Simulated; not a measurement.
# Rock-salt ZrC, displaced supercell: what relaxation changes, and what the functional changes

Question: how much do forces, bonds and gap change on relaxation, and how much more on changing the functional?

Calculated with an electronic-structure code; Kohn-Sham DFT, PBE, PAW set soft_1, plane waves; other functionals as single points.

**1. The starting structure**

The cell holds 64 atoms: 32 Zr and 32 C. Its edges and angles: a = 9.396 Å, b = 9.396 Å, c = 9.396 Å, α = 90.0°, β = 90.0°, γ = 90.0°. Rock-salt ZrC (a = 4.698 A), 2 x 2 x 2 conventional cells; every coordinate displaced by a Gaussian of 0.02 A.

**2. The script**

ASE makes the structure inside the script; the seeds are typed, so the same atoms come back each time. The 2×2×2 mesh is chosen so that along the periodic directions points times cell width come to 18.7 Å or more. A smearing of 0.05 eV is typed, for levels that come near the Fermi level; it changes nothing where a wide gap is open. The PAW files are read from a folder beside the script (unnamed code's set soft_1), and the density starts from superposed atoms. These files were made with PBE and serve the other functionals as an approximation. No cutoff is typed, so the potentials' recommended one is used (420 eV). Relaxations have a force tolerance of 0.05 eV/Å and at most 57 steps, at fixed cell. Other functionals then run as single points, where residual forces and pressure hint at how far their own minimum lies, scaled by the stiffness.

File relax_and_compare.py:

```python
import time
import warnings
import numpy as np
from ase.build import bulk
from ase.neighborlist import neighbor_list
import dft as az

warnings.simplefilter("ignore", az.DeckWarning)
u = bulk('ZrC', 'rocksalt', a=4.698, cubic=True)
atoms = u.repeat([2, 2, 2])
atoms.rattle(0.02, seed=30050)
atoms.wrap()
bond_cut = {('C', 'Zr'): 2.94}  # longest bond (A)
print(atoms.get_chemical_formula(), "-", len(atoms), "atoms; cell", atoms.cell.cellpar().round(3))

def setup(atoms):
    return (
        az.Crystal.from_ase(atoms)
        .calculation()
        .functional("pbe")
        .pseudopotentials("paw", paw={"folder": "./paw"}, xc_functional="pbe")
        .kpoints(2, 2, 2)
        .occupations("fermi_dirac", width=0.05)
    )

def relaxed(atoms):
    steps = []
    calc = setup(atoms).relax(force_tolerance=0.05, max_steps=57).forces()
    keep = lambda event: steps.append(event["data"]) if event["event"] == "relax_step" and event["data"].get("accepted", True) else None
    try:
        az.Session.from_yaml(calc.to_yaml()).plan(threads=4).execute(on_event=keep)
    except az.NonConvergedError as error:
        print("relaxation stopped at the step limit:", str(error).split(". ")[0])
    final = atoms.copy()
    final.set_cell(steps[-1].get("cell_ang", atoms.cell))
    final.positions = steps[-1]["positions_ang"]
    print(f"{len(steps)} steps, energy change {steps[-1]['lagrangian_ev'] - steps[0]['lagrangian_ev']:+.3f} eV, largest force component {steps[-1]['allowed_force_max_ev_ang']:.3f} eV/A", flush=True)
    return final

def gap_of(report):
    e = np.concatenate(report["eigenvalues_ev"]); f = np.concatenate(report["occupations"])
    f = f / f.max()  # a half-filled level counts on both sides, so the gap is then zero
    return e[f > 0.3].max(), e[f < 0.7].min()

free = atoms.copy()
free.set_constraint()
before = setup(free).forces().band_table().stress().run(threads=4).report
start = time.time()
final = relaxed(atoms)
final.set_constraint()
print(f"relaxation took {time.time() - start:.0f} s; cell now", final.cell.cellpar().round(3))
after = setup(final).forces().band_table().stress().run(threads=4).report
print("              F (eV/atom)  largest force  gap (eV)  P (GPa)")
for name, r in (("as built", before), ("relaxed", after)):
    homo, lumo = gap_of(r)
    print(f"{name:12s} {r['free_energy_ev'] / len(atoms):12.5f} {np.linalg.norm(r['forces_ev_ang'], axis=1).max():14.3f} {max(lumo - homo, 0):9.3f} {np.trace(r['stress_gpa']) / 3:8.2f}")

def bonds(a):
    i, j, d = neighbor_list("ijd", a, bond_cut)
    pair = np.array(["-".join(sorted(p)) for p in zip(np.array(a.symbols)[i], np.array(a.symbols)[j])])
    return {str(p): (int((pair == p).sum() // 2), round(float(d[pair == p].mean()), 3), round(float(d[pair == p].std()), 3)) for p in sorted(set(pair))}

print("bonds as built (count, mean, spread):", bonds(atoms))
print("bonds relaxed:                       ", bonds(final))
print("other functionals on the relaxed geometry")
print("    functional  rms force (eV/A)  gap (eV)  P (GPa)  time (s)")
for xc, vdw in [("lda", None), ("revpbe", "d3bj"), ("pbesol", None)]:
    start = time.time()
    try:
        r = setup(final).functional(xc, dispersion=vdw or 'none').forces().band_table().stress().run(threads=4).report
    except az.DftError as error:
        print(xc, 'failed:', str(error)[:110])
        continue
    homo, lumo = gap_of(r)
    print(f"{xc + ('+' + vdw if vdw else ''):>14s} {np.sqrt(np.mean(np.square(r['forces_ev_ang']))):17.3f} {max(lumo - homo, 0):9.3f} {np.trace(r['stress_gpa']) / 3:8.2f} {time.time() - start:9.1f}", flush=True)
```

The run is started by

```bash
> python relax_and_compare.py
```

Output:

```text
C32Zr32 - 64 atoms; cell [ 9.396  9.396  9.396 90.    90.    90.   ]
2 steps, energy change -0.398 eV, largest force component 0.014 eV/A
relaxation took 131 s; cell now [ 9.396  9.396  9.396 90.    90.    90.   ]
              F (eV/atom)  largest force  gap (eV)  P (GPa)
as built      -2218.26692          0.947     0.000     1.54
relaxed       -2218.27314          0.015     0.000     1.38
bonds as built (count, mean, spread): {'C-Zr': (192, 2.349, 0.022)}
bonds relaxed:                        {'C-Zr': (192, 2.349, 0.001)}
other functionals on the relaxed geometry
    functional  rms force (eV/A)  gap (eV)  P (GPa)  time (s)
           lda             0.005     0.000    -8.46      46.2
   revpbe+d3bj             0.006     0.000    -5.96      51.1
        pbesol             0.005     0.000    -4.37      49.3
```

Wall time 6.5 min (4 threads of Arm Neoverse V1, shared host); peak memory 5.6 GiB.

**3. What the run shows**

Relaxation step 2 was tried and not accepted.

The atoms that moved most (Å):

| atom | dx | dy | dz | length |
| --- | --- | --- | --- | --- |
| C22 | -0.037 | -0.034 | 0.005 | 0.050 |
| C44 | -0.024 | 0.032 | 0.025 | 0.047 |
| Zr49 | 0.029 | 0.036 | -0.007 | 0.047 |
| Zr17 | 0.017 | 0.014 | -0.038 | 0.044 |
| Zr13 | 0.002 | 0.029 | 0.030 | 0.042 |
| C8 | 0.007 | 0.035 | -0.014 | 0.038 |
| Zr7 | 0.014 | -0.033 | -0.012 | 0.038 |
| Zr39 | -0.018 | 0.018 | 0.027 | 0.038 |

These labels count atoms from 1, where the script counts from 0.

**4. Outcome**

| Property | Result |
| --- | --- |
| energy gained by relaxing | 6.22 meV/atom |
| largest force | 0.95 → 0.015 eV/Å |
| pressure | 1.54 → 1.38 GPa |
| residual force on the relaxed geometry | 0.0051 eV/Å (LDA) to 0.0056 eV/Å (revpbe+D3(BJ)) |
| pressure under the other functionals | -8.5 GPa (LDA) to -4.4 GPa (PBEsol), against 1.4 GPa for the relaxing one |

What this shows: Relaxing lowers the energy by 6.22 meV/atom over 2 accepted steps, the start counted, which includes undoing the random displacements of the start. Mean bond lengths within the typed cutoffs (spread in brackets): C-Zr 2.349 (0.022) → 2.349 (0.001) Å. The other functionals leave residual forces of 0.0056 eV/Å r.m.s. or less, well under the tolerance of the relaxation, so their own minima lie close in the atomic positions; where symmetry fixes the sites that holds for any functional. Bands overlap or touch in every run, so the cell is a metal at this level and any non-zero gap printed is a spacing between sampled levels. A metal needs a dense mesh, and this one wasn't tested. The files' partial waves and projectors were made with PBE, which enters the differences between functionals.

[Logs are printed without paths, hosts, clocks, repeated set-up lines and the standing remarks that a program may print on its own settings, such as how far it seeks lower states.]

[Hosts, paths, dates, database ids (printed as entryN), source tags and the programs' standing remarks are cut or masked in the printed files.]

[Scripts of this kind were picked in part by their result: those with far moves, changed bonds, near-zero gaps or large misses at database cells are mostly left out.]
